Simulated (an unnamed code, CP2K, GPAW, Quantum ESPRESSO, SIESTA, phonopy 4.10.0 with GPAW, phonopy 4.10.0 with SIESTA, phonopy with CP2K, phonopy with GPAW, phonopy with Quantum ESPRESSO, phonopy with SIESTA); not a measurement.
# MgTlBr3 (Pm-3m): zone-centre modes from displaced atoms, part 2 of 3

Aim: the zone-centre modes of MgTlBr3 (Pm-3m) from the forces on displaced atoms, in more than one program.

Quantum ESPRESSO 7.5; DFT LDA, plane waves, GBRV ultrasoft pseudopotentials (first level; the others are named where they enter).

So far, highest optical zone-centre mode (no LO-TO term) (cm⁻¹): step 5 (force constants by phonopy, Quantum ESPRESSO LDA (own cell)) 257.

The structure was built from a prototype and need not be the compound's stable phase.

### 7. Forces on displaced atoms, GPAW LDA (own cell)

Level of this step: DFT LDA, scalar-relativistic, plane waves, GPAW PAW setups (GPAW).

forces.py reads:

```python
import os
import numpy as np
from ase.io import read, write
from gpaw import GPAW, PW, FermiDirac
from glob import glob
from ase.parallel import parprint, world

def calculator(label):
    return GPAW(mode=PW(650), xc='LDA', kpts={'size': (4, 4, 4), 'gamma': True}, occupations=FermiDirac(0.01),
                convergence={'forces': 1e-4, 'density': 1e-7}, maxiter=200, txt=label + '.txt')

forces = []
for name in sorted(glob('POSCAR-*')):
    atoms = read(name, format='vasp')
    atoms.calc = calculator(name.replace('POSCAR', 'disp'))
    forces.append(atoms.get_forces())
    parprint(name, 'energy', round(atoms.get_potential_energy(), 6), 'eV  largest force', round(float(abs(forces[-1]).max()), 5), 'eV/A', flush=True)
if world.rank == 0:
    np.save('forces.npy', np.array(forces))
```

POSCAR reads:

```
Tl Mg Br
 1.0000000000000000
     5.1450023999999992    0.0000000000000000    0.0000000000000000
     0.0000000000000000    5.1450023999999992    0.0000000000000000
     0.0000000000000000    0.0000000000000000    5.1450023999999992
 Tl  Mg  Br 
   1   1   3
Direct
  0.0000000000000000  0.0000000000000000  0.0000000000000000
  0.5000000000000000  0.5000000000000000  0.5000000000000000
  0.5000000000000000  0.5000000000000000  0.0000000000000000
  0.5000000000000000  0.0000000000000000  0.5000000000000000
  0.0000000000000000  0.5000000000000000  0.5000000000000000
```

displace.py reads:

```python
import phonopy
from phonopy.interface.calculator import read_crystal_structure, write_supercells_with_displacements

cell, info = read_crystal_structure('POSCAR', interface_mode='vasp')
ph = phonopy.Phonopy(cell, supercell_matrix=[1, 1, 1], primitive_matrix='P')
ph.generate_displacements(distance=0.02)
write_supercells_with_displacements('vasp', ph.supercell, ph.supercells_with_displacements)
ph.save('phonopy_disp.yaml')
print(len(ph.supercells_with_displacements), 'displaced supercells of', len(ph.supercell), 'atoms')
```

Launch:

```console
$ python displace.py
$ mpirun -n 4 gpaw python forces.py
```

Output:

```text
POSCAR-001 energy -17.205789 eV  largest force 0.00532 eV/A
POSCAR-002 energy -17.204964 eV  largest force 0.09277 eV/A
POSCAR-003 energy -17.20494 eV  largest force 0.10425 eV/A
```

Hardware: 4 MPI ranks of Arm Neoverse V2, shared host.

Worked out from the results:

```
net force left over, by displaced cell : 1.00e-5, 2.00e-5, 1.00e-5 eV/Å
```

The largest force components lie between 0.0053 and 0.10 eV/Å. The forces are taken at 650 eV, well under the cutoff of the relaxation, so they carry a larger basis error.

### 8. Force constants by phonopy, GPAW LDA (own cell)

phonons.py reads:

```python
import numpy as np
import phonopy

ph = phonopy.load('phonopy_disp.yaml', produce_fc=False, is_nac=False)
f = np.load('forces.npy')
ph.forces = f - f.mean(axis=1, keepdims=True)
ph.produce_force_constants()
ph.symmetrize_force_constants()
ph.run_qpoints([[0, 0, 0]])
print('THz', np.round(ph.qpoints.frequencies[0], 3))
ph.set_irreps([0, 0, 0], degeneracy_tolerance=0.05)
ph.show_irreps()
```

Launch:

```console
$ python phonons.py
```

Output:

```text
THz [-0.842 -0.842 -0.842 -0.    -0.     0.     1.276  1.276  1.276  2.323
  2.323  2.323  7.638  7.638  7.638]

-------------------------------
  Irreducible representations
-------------------------------
q-point: [0. 0. 0.]
Point group: m-3m
Point group at q-point: m-3m

Original rotation matrices:

     1         2         3         4         5         6
 --------  --------  --------  --------  --------  --------
  1  0  0  -1  0  0   0 -1  0   0  1  0  -1  0  0   1  0  0
  0  1  0   0 -1  0   1  0  0  -1  0  0   0 -1  0   0  1  0
  0  0  1   0  0 -1   0  0  1   0  0 -1   0  0  1   0  0 -1

     7         8         9        10        11        12
 --------  --------  --------  --------  --------  --------
  0  1  0   0 -1  0   1  0  0  -1  0  0   0 -1  0   0  1  0
 -1  0  0   1  0  0   0 -1  0   0  1  0  -1  0  0   1  0  0
  0  0  1   0  0 -1   0  0 -1   0  0  1   0  0 -1   0  0  1

    13        14        15        16        17        18
 --------  --------  --------  --------  --------  --------
 -1  0  0   1  0  0   0  1  0   0 -1  0   0  0  1   0  0 -1
  0  1  0   0 -1  0   1  0  0  -1  0  0   1  0  0  -1  0  0
  0  0 -1   0  0  1   0  0 -1   0  0  1   0  1  0   0 -1  0

    19        20        21        22        23        24
 --------  --------  --------  --------  --------  --------
  0  0  1   0  0 -1   0  0  1   0  0 -1   0  0  1   0  0 -1
  0 -1  0   0  1  0  -1  0  0   1  0  0   0  1  0   0 -1  0
  1  0  0  -1  0  0   0 -1  0   0  1  0  -1  0  0   1  0  0

    25        26        27        28        29        30
 --------  --------  --------  --------  --------  --------
  0  0 -1   0  0  1   0  0 -1   0  0  1   0  0 -1   0  0  1
  1  0  0  -1  0  0   0 -1  0   0  1  0  -1  0  0   1  0  0
  0 -1  0   0  1  0  -1  0  0   1  0  0   0  1  0   0 -1  0

    31        32        33        34        35        36
 --------  --------  --------  --------  --------  --------
  0  0 -1   0  0  1   0  1  0   0 -1  0   1  0  0  -1  0  0
[...]
37        38        39        40        41        42
 --------  --------  --------  --------  --------  --------
[...]
43        44        45        46        47        48
 --------  --------  --------  --------  --------  --------
[...]
Transformation matrix:

 1.000  0.000  0.000
 0.000  1.000  0.000
 0.000  0.000  1.000

Rotation matrices after transformation matrix:

     E         i        C4        S4       C4^2       sgh
 --------  --------  --------  --------  --------  --------
[...]
C4        S4       C4^2       sgh       C2        sgd
 --------  --------  --------  --------  --------  --------
[...]
C4^2       sgh       C2        sgd       C3        S6
 --------  --------  --------  --------  --------  --------
[...]
C2        sgd       C3        S6        C4        S4
 --------  --------  --------  --------  --------  --------
[...]
C3        S6        C2        sgd       C3        S6
 --------  --------  --------  --------  --------  --------
[...]
C4        S4        C3        S6        C4        S4
 --------  --------  --------  --------  --------  --------
[...]
0  1  0   0 -1  0   0  0  1   0  0 -1   0  0  1   0  0 -1
  1  0  0  -1  0  0   1  0  0  -1  0  0   0 -1  0   0  1  0

    C3        S6        C2        sgd       C3        S6
 --------  --------  --------  --------  --------  --------
  0 -1  0   0  1  0  -1  0  0   1  0  0   0 -1  0   0  1  0
  0  0  1   0  0 -1   0  0  1   0  0 -1   0  0 -1   0  0  1
 -1  0  0   1  0  0   0  1  0   0 -1  0   1  0  0  -1  0  0

    C2        sgd       C3        S6        C4        S4
 --------  --------  --------  --------  --------  --------
 -1  0  0   1  0  0   0  1  0   0 -1  0   1  0  0  -1  0  0
  0  0 -1   0  0  1   0  0 -1   0  0  1   0  0 -1   0  0  1
  0 -1  0   0  1  0  -1  0  0   1  0  0   0  1  0   0 -1  0

Character table:

  1 (  -0.842): T1u
    ( 3,   0.0) ( 3, 180.0) ( 1,   0.0) ( 1, 180.0) ( 1, 180.0) ( 1,   0.0)
    ( 1,   0.0) ( 1, 180.0) ( 1, 180.0) ( 1,   0.0) ( 1, 180.0) ( 1,   0.0)
    ( 1, 180.0) ( 1,   0.0) ( 1, 180.0) ( 1,   0.0) ( 0,   0.0) ( 0,   0.0)
    ( 1, 180.0) ( 1,   0.0) ( 0,   0.0) ( 0,   0.0) ( 1,   0.0) ( 1, 180.0)
    ( 0,   0.0) ( 0,   0.0) ( 1, 180.0) ( 1,   0.0) ( 0,   0.0) ( 0,   0.0)
    ( 1,   0.0) ( 1, 180.0) ( 0,   0.0) ( 0,   0.0) ( 1,   0.0) ( 1, 180.0)
    ( 0,   0.0) ( 0,   0.0) ( 1, 180.0) ( 1,   0.0) ( 0,   0.0) ( 0,   0.0)
    ( 1, 180.0) ( 1,   0.0) ( 0,   0.0) ( 0,   0.0) ( 1,   0.0) ( 1, 180.0)

  4 (  -0.000): T1u
    ( 3,   0.0) ( 3, 180.0) ( 1,   0.0) ( 1, 180.0) ( 1, 180.0) ( 1,   0.0)
    ( 1,   0.0) ( 1, 180.0) ( 1, 180.0) ( 1,   0.0) ( 1, 180.0) ( 1,   0.0)
    ( 1, 180.0) ( 1,   0.0) ( 1, 180.0) ( 1,   0.0) ( 0,   0.0) ( 0,   0.0)
    ( 1, 180.0) ( 1,   0.0) ( 0,   0.0) ( 0,   0.0) ( 1,   0.0) ( 1, 180.0)
    ( 0,   0.0) ( 0,   0.0) ( 1, 180.0) ( 1,   0.0) ( 0,   0.0) ( 0,   0.0)
    ( 1,   0.0) ( 1, 180.0) ( 0,   0.0) ( 0,   0.0) ( 1,   0.0) ( 1, 180.0)
    ( 0,   0.0) ( 0,   0.0) ( 1, 180.0) ( 1,   0.0) ( 0,   0.0) ( 0,   0.0)
    ( 1, 180.0) ( 1,   0.0) ( 0,   0.0) ( 0,   0.0) ( 1,   0.0) ( 1, 180.0)

  7 (   1.276): T2u
[...]
10 (   2.323): T1u
[...]
13 (   7.638): T1u
    ( 3,   0.0) ( 3, 180.0) ( 1,   0.0) ( 1, 180.0) ( 1, 180.0) ( 1,   0.0)
    ( 1,   0.0) ( 1, 180.0) ( 1, 180.0) ( 1,   0.0) ( 1, 180.0) ( 1,   0.0)
    ( 1, 180.0) ( 1,   0.0) ( 1, 180.0) ( 1,   0.0) ( 0,   0.0) ( 0,   0.0)
    ( 1, 180.0) ( 1,   0.0) ( 0,   0.0) ( 0,   0.0) ( 1,   0.0) ( 1, 180.0)
    ( 0,   0.0) ( 0,   0.0) ( 1, 180.0) ( 1,   0.0) ( 0,   0.0) ( 0,   0.0)
    ( 1,   0.0) ( 1, 180.0) ( 0,   0.0) ( 0,   0.0) ( 1,   0.0) ( 1, 180.0)
    ( 0,   0.0) ( 0,   0.0) ( 1, 180.0) ( 1,   0.0) ( 0,   0.0) ( 0,   0.0)
    ( 1, 180.0) ( 1,   0.0) ( 0,   0.0) ( 0,   0.0) ( 1,   0.0) ( 1, 180.0)
```

Worked out from the results:

| Property | Result |
| --- | --- |
| highest optical zone-centre mode (no LO-TO term) | 254.8 cm⁻¹ |
| lowest optical zone-centre mode | -28.08 cm⁻¹ |

No LO-TO term; unit eigenvectors of the mass-weighted matrix. Modes at Γ, with each element's share of the kinetic energy (negative means imaginary):

| mode | frequency (cm⁻¹) | symmetry | Tl % | Mg % | Br % |
| --- | --- | --- | --- | --- | --- |
| 1 | -28.1 | T1u | 55 | 1 | 44 |
| 2 | -28.1 | T1u | 55 | 1 | 44 |
| 3 | -28.1 | T1u | 55 | 1 | 44 |
| 4 | 0.0 | T1u | 44 | 5 | 51 |
| 5 | 0.0 | T1u | 44 | 5 | 51 |
| 6 | 0.0 | T1u | 44 | 5 | 51 |
| 7 | 42.6 | T2u | 0 | 0 | 100 |
| 8 | 42.6 | T2u | 0 | 0 | 100 |
| 9 | 42.6 | T2u | 0 | 0 | 100 |
| 10 | 77.5 | T1u | 1 | 30 | 69 |
| 11 | 77.5 | T1u | 1 | 30 | 69 |
| 12 | 77.5 | T1u | 1 | 30 | 69 |
| 13 | 254.8 | T1u | 0 | 64 | 36 |
| 14 | 254.8 | T1u | 0 | 64 | 36 |
| 15 | 254.8 | T1u | 0 | 64 | 36 |

The highest optical mode goes from 257.0 cm⁻¹ in the first level to 254.8 cm⁻¹, in a cell 0.3 % larger, which alone would push it that way.

### 9. Side by side: Quantum ESPRESSO LDA GBRV ultrasoft 45 (own cell) and GPAW LDA 650 (own cell)

Modes are matched by rank at each shared wavevector, so modes of unlike symmetry can be paired where their order differs.

Worked out from the results:

* root-mean-square difference: 1.41 cm⁻¹
* largest difference: 2.21 cm⁻¹

Mode numbers are those of the first run; the acoustic modes at Γ are left out. Frequencies side by side, by row:

| q (reciprocal lattice) | mode | Quantum ESPRESSO LDA GBRV ultrasoft 45 (own cell) (cm⁻¹) | GPAW LDA 650 (own cell) (cm⁻¹) |
| --- | --- | --- | --- |
| 0 0 0 | 1 | -26.45 | -28.08 |
| 0 0 0 | 2 | -26.45 | -28.08 |
| 0 0 0 | 3 | -26.45 | -28.08 |
| 0 0 0 | 7 | 43.22 | 42.58 |
| 0 0 0 | 8 | 43.22 | 42.58 |
| 0 0 0 | 9 | 43.22 | 42.58 |
| 0 0 0 | 10 | 77.64 | 77.5 |
| 0 0 0 | 11 | 77.64 | 77.5 |
| 0 0 0 | 12 | 77.64 | 77.5 |
| 0 0 0 | 13 | 257 | 254.8 |
| 0 0 0 | 14 | 257 | 254.8 |
| 0 0 0 | 15 | 257 | 254.8 |

The largest difference on the solved modes is 2.2 cm⁻¹, 0.86 % of the first level's highest frequency.

### 10. Relaxing the cell, SIESTA LDA TZP

A level has its own equilibrium cell, which is sought here; levels that aren't relaxed below take the first one's cell. Strictly confined atomic orbitals (TZP) keep the basis small; forces then carry an error of the basis and a ripple from the real-space grid.

This step: DFT LDA, numerical atomic orbitals (TZP), PseudoDojo norm-conserving pseudopotentials converted to PSML (SIESTA 5.4.2).

relax.py reads:

```python
import os
import numpy as np
from ase.io import read, write
from ase.units import Rydberg
from ase.calculators.siesta import Siesta
from ase.calculators.siesta.parameters import Species
from ase.constraints import FixSymmetry
from ase.optimize import BFGS
from ase.filters import FrechetCellFilter

def calculator(label):
    return Siesta(label='siesta', directory=label, command='mpirun -n 4 siesta < PREFIX.fdf > PREFIX.out', xc='PW92', basis_set='TZP',
                  energy_shift=0.01 * Rydberg, mesh_cutoff=800 * Rydberg, spin='non-polarized', pseudo_path=os.path.abspath('pseudo'), symlink_pseudos=True,
                  species=[Species(symbol=e, basis_set='TZP', pseudopotential=e + '.psml') for e in ['Tl', 'Mg', 'Br']],
                  fdf_arguments={'kgrid.MonkhorstPack': ['4 0 0 0.0', '0 4 0 0.0', '0 0 4 0.0'], 'SCF.DM.Tolerance': 1e-6, 'MaxSCFIterations': 200, 'SCF.MustConverge': True,
                                 'ElectronicTemperature': '0.01 eV', 'SCF.Mixer.Weight': 0.2, 'SCF.Mixer.History': 8, 'Diag.ParallelOverK': True,
                                 'Grid.CellSampling': ['0.5 0.5 0.0', '0.5 0.0 0.5', '0.0 0.5 0.5']})

atoms = read('POSCAR')
atoms.set_constraint(FixSymmetry(atoms, symprec=1e-3))
atoms.calc = calculator('relax')
opt = BFGS(FrechetCellFilter(atoms), trajectory='relax.traj')
if not opt.run(fmax=0.002, steps=80):
    raise RuntimeError('relaxation not converged')
print('cell', atoms.cell.cellpar().round(4), 'volume per atom', round(atoms.get_volume() / len(atoms), 4))
```

POSCAR reads:

```
Tl Mg Br
 1.0000000000000000
     5.1400722999999973    0.0000000000000000    0.0000000000000000
     0.0000000000000000    5.1400722999999973    0.0000000000000000
     0.0000000000000000    0.0000000000000000    5.1400722999999973
 Tl  Mg  Br 
   1   1   3
Direct
  0.0000000000000000  0.0000000000000000  0.0000000000000000
  0.5000000000000000  0.5000000000000000  0.5000000000000000
  0.5000000000000000  0.5000000000000000  0.0000000000000000
  0.5000000000000000  0.0000000000000000  0.5000000000000000
  0.0000000000000000  0.5000000000000000  0.5000000000000000
```

Launch:

```console
$ python relax.py
```

Output:

```text
[clock times left out]
Step          Energy          fmax
BFGS:    0    -4555.285911        0.085065
BFGS:    1    -4555.286213        0.079952
BFGS:    2    -4555.288538        0.000643
cell [ 5.1193  5.1193  5.1193 90.     90.     90.    ] volume per atom 26.833
```

Relaxation path:

| step | energy less that of the first step (eV) | volume (Å³) |
| --- | --- | --- |
| 1 | 0.0000 | 135.80 |
| 2 | -0.0003 | 135.70 |
| 3 | -0.0026 | 134.17 |

| conventional cell, symmetrised | before | after | change |
| --- | --- | --- | --- |
| a (Å) | 5.140 | 5.119 | -0.4 % |
| b (Å) | 5.140 | 5.119 | -0.4 % |
| c (Å) | 5.140 | 5.119 | -0.4 % |
| volume (Å³/atom) | 27.16 | 26.83 | -1.2 % |

The relaxed structure:

```
CELL_PARAMETERS angstrom
5.11933 0.00000 0.00000
0.00000 5.11933 0.00000
0.00000 0.00000 5.11933
ATOMIC_POSITIONS crystal
Tl 0.00000 0.00000 0.00000
Mg 0.50000 0.50000 0.50000
Br 0.50000 0.50000 0.00000
Br 0.50000 0.00000 0.50000
Br 0.00000 0.50000 0.50000
```

Numbers from this step:

* volume per atom: 26.83 Å³

Its volume is 1.2 % below that of the first level.

### 11. Forces on displaced atoms, SIESTA LDA TZP (own cell)

forces.py reads:

```python
import os
import numpy as np
from ase.io import read, write
from ase.units import Rydberg
from ase.calculators.siesta import Siesta
from ase.calculators.siesta.parameters import Species
from glob import glob

def calculator(label):
    return Siesta(label='siesta', directory=label, command='mpirun -n 4 siesta < PREFIX.fdf > PREFIX.out', xc='PW92', basis_set='TZP',
                  energy_shift=0.01 * Rydberg, mesh_cutoff=800 * Rydberg, spin='non-polarized', pseudo_path=os.path.abspath('pseudo'), symlink_pseudos=True,
                  species=[Species(symbol=e, basis_set='TZP', pseudopotential=e + '.psml') for e in ['Tl', 'Mg', 'Br']],
                  fdf_arguments={'kgrid.MonkhorstPack': ['4 0 0 0.0', '0 4 0 0.0', '0 0 4 0.0'], 'SCF.DM.Tolerance': 1e-6, 'MaxSCFIterations': 200, 'SCF.MustConverge': True,
                                 'ElectronicTemperature': '0.01 eV', 'SCF.Mixer.Weight': 0.2, 'SCF.Mixer.History': 8, 'Diag.ParallelOverK': True,
                                 'Grid.CellSampling': ['0.5 0.5 0.0', '0.5 0.0 0.5', '0.0 0.5 0.5']})

forces = []
for name in sorted(glob('POSCAR-*')):
    atoms = read(name, format='vasp')
    atoms.calc = calculator(name.replace('POSCAR', 'disp'))
    forces.append(atoms.get_forces())
    print(name, 'energy', round(atoms.get_potential_energy(), 6), 'eV  largest force', round(float(abs(forces[-1]).max()), 5), 'eV/A', flush=True)
np.save('forces.npy', np.array(forces))
```

POSCAR reads:

```
Tl Mg Br
 1.0000000000000000
     5.1193311999999978    0.0000000000000000    0.0000000000000000
     0.0000000000000000    5.1193311999999978    0.0000000000000000
     0.0000000000000000    0.0000000000000000    5.1193311999999978
 Tl  Mg  Br 
   1   1   3
Direct
  0.0000000000000000  0.0000000000000000  0.0000000000000000
  0.4999999999999999  0.4999999999999999  0.4999999999999999
  0.4999999999999999  0.4999999999999999  0.0000000000000000
  0.4999999999999999  0.0000000000000000  0.4999999999999999
  0.0000000000000000  0.4999999999999999  0.4999999999999999
```

displace.py is that of step 7.

Launch:

```console
$ python displace.py
$ python forces.py
```

Output:

```text
POSCAR-001 energy -4555.28852 eV  largest force 0.00487 eV/A
POSCAR-002 energy -4555.287595 eV  largest force 0.11961 eV/A
POSCAR-003 energy -4555.287634 eV  largest force 0.12261 eV/A
```

Hardware: 4 MPI ranks.

Worked out from the results:

```
net force left over, by displaced cell : 0, 1.70e-4, 6.00e-5 eV/Å
```

The largest force components lie between 0.0049 and 0.12 eV/Å; forces this small want a tight SCF.

### 12. Force constants by phonopy, SIESTA LDA TZP (own cell)

phonons.py is that of step 8.

Launch:

```console
$ python phonons.py
```

Output:

```text
THz [-0.549 -0.549 -0.549 -0.    -0.     0.     0.93   0.93   0.93   1.675
  1.675  1.675  8.523  8.523  8.523]

-------------------------------
  Irreducible representations
-------------------------------
q-point: [0. 0. 0.]
Point group: m-3m
Point group at q-point: m-3m

Original rotation matrices:

     1         2         3         4         5         6
 --------  --------  --------  --------  --------  --------
  1  0  0  -1  0  0   0 -1  0   0  1  0  -1  0  0   1  0  0
  0  1  0   0 -1  0   1  0  0  -1  0  0   0 -1  0   0  1  0
  0  0  1   0  0 -1   0  0  1   0  0 -1   0  0  1   0  0 -1

     7         8         9        10        11        12
 --------  --------  --------  --------  --------  --------
[...]
13        14        15        16        17        18
 --------  --------  --------  --------  --------  --------
[...]
37        38        39        40        41        42
[...]
43        44        45        46        47        48
[...]
Transformation matrix:

 1.000  0.000  0.000
 0.000  1.000  0.000
[...]
C2        sgd       C3        S6        C4        S4
[...]
C3        S6        C2        sgd       C3        S6
[...]
C4        S4        C3        S6        C4        S4
[...]
C3        S6        C2        sgd       C3        S6
 --------  --------  --------  --------  --------  --------
[...]
C2        sgd       C3        S6        C4        S4
 --------  --------  --------  --------  --------  --------
[...]
0  0 -1   0  0  1   0  0 -1   0  0  1   0  0 -1   0  0  1
  0 -1  0   0  1  0  -1  0  0   1  0  0   0  1  0   0 -1  0

Character table:

  1 (  -0.549): T1u
    ( 3,   0.0) ( 3, 180.0) ( 1,   0.0) ( 1, 180.0) ( 1, 180.0) ( 1,   0.0)
    ( 1,   0.0) ( 1, 180.0) ( 1, 180.0) ( 1,   0.0) ( 1, 180.0) ( 1,   0.0)
    ( 1, 180.0) ( 1,   0.0) ( 1, 180.0) ( 1,   0.0) ( 0,   0.0) ( 0,   0.0)
[...]
4 (  -0.000): T1u
[...]
7 (   0.930): T2u
[...]
10 (   1.675): T1u
[...]
13 (   8.523): T1u
[...]
( 0,   0.0) ( 0,   0.0) ( 1, 180.0) ( 1,   0.0) ( 0,   0.0) ( 0,   0.0)
    ( 1, 180.0) ( 1,   0.0) ( 0,   0.0) ( 0,   0.0) ( 1,   0.0) ( 1, 180.0)
```

Numbers from this step:

```yaml
highest_optical_zone_centre_mode_no_lo_to_term: 284.3 cm⁻¹
lowest_optical_zone_centre_mode: -18.31 cm⁻¹
```

No LO-TO term; unit eigenvectors of the mass-weighted matrix. Modes at Γ, with each element's share of the kinetic energy (negative means imaginary):

| mode | frequency (cm⁻¹) | symmetry | Tl % | Mg % | Br % |
| --- | --- | --- | --- | --- | --- |
| 1 | -18.3 | T1u | 47 | 0 | 52 |
| 2 | -18.3 | T1u | 47 | 0 | 52 |
| 3 | -18.3 | T1u | 47 | 0 | 52 |
| 4 | 0.0 | T1u | 44 | 5 | 51 |
| 5 | 0.0 | T1u | 44 | 5 | 51 |
| 6 | 0.0 | T1u | 44 | 5 | 51 |
| 7 | 31.0 | T2u | 0 | 0 | 100 |
| 8 | 31.0 | T2u | 0 | 0 | 100 |
| 9 | 31.0 | T2u | 0 | 0 | 100 |
| 10 | 55.9 | T1u | 9 | 31 | 60 |
| 11 | 55.9 | T1u | 9 | 31 | 60 |
| 12 | 55.9 | T1u | 9 | 31 | 60 |
| 13 | 284.3 | T1u | 0 | 64 | 36 |
| 14 | 284.3 | T1u | 0 | 64 | 36 |
| 15 | 284.3 | T1u | 0 | 64 | 36 |

The highest optical mode goes from 257 cm⁻¹ in the first level to 284 cm⁻¹, in a cell 1.2 % smaller, far more than the cell should explain.

### 13. Side by side: Quantum ESPRESSO LDA GBRV ultrasoft 45 (own cell) and SIESTA LDA TZP (own cell)

Worked out from the results:

| Property | Result |
| --- | --- |
| root-mean-square difference | 18.93 cm⁻¹ |
| largest difference | 27.3 cm⁻¹ |

Optical modes, paired by symmetry label. Frequencies side by side, by row:

| q (reciprocal lattice) | mode | Quantum ESPRESSO LDA GBRV ultrasoft 45 (own cell) (cm⁻¹) | SIESTA LDA TZP (own cell) (cm⁻¹) |
| --- | --- | --- | --- |
| 0 0 0 | 1 | -26.45 | -18.31 |
| 0 0 0 | 2 | -26.45 | -18.31 |
| 0 0 0 | 3 | -26.45 | -18.31 |
| 0 0 0 | 7 | 43.22 | 31.03 |
| 0 0 0 | 8 | 43.22 | 31.03 |
| 0 0 0 | 9 | 43.22 | 31.03 |
| 0 0 0 | 10 | 77.64 | 55.87 |
| 0 0 0 | 11 | 77.64 | 55.87 |
| 0 0 0 | 12 | 77.64 | 55.87 |
| 0 0 0 | 13 | 257 | 284.3 |
| 0 0 0 | 14 | 257 | 284.3 |
| 0 0 0 | 15 | 257 | 284.3 |

The largest difference on the solved modes is 27.3 cm⁻¹, 11 % of the first level's highest frequency, on a mode that goes from 257 to 284 cm⁻¹.

(Part 2 of 3 ends here.)

[Host names and launcher messages were left out of these logs when they were recorded.]

[Logs are printed without paths, hosts, clocks, repeated set-up lines and the standing remarks that a program may print on its own settings, such as how far it seeks lower states.]

[Hosts, paths, dates, database ids (printed as entryN), source tags and the programs' standing remarks are cut or masked in the printed files.]
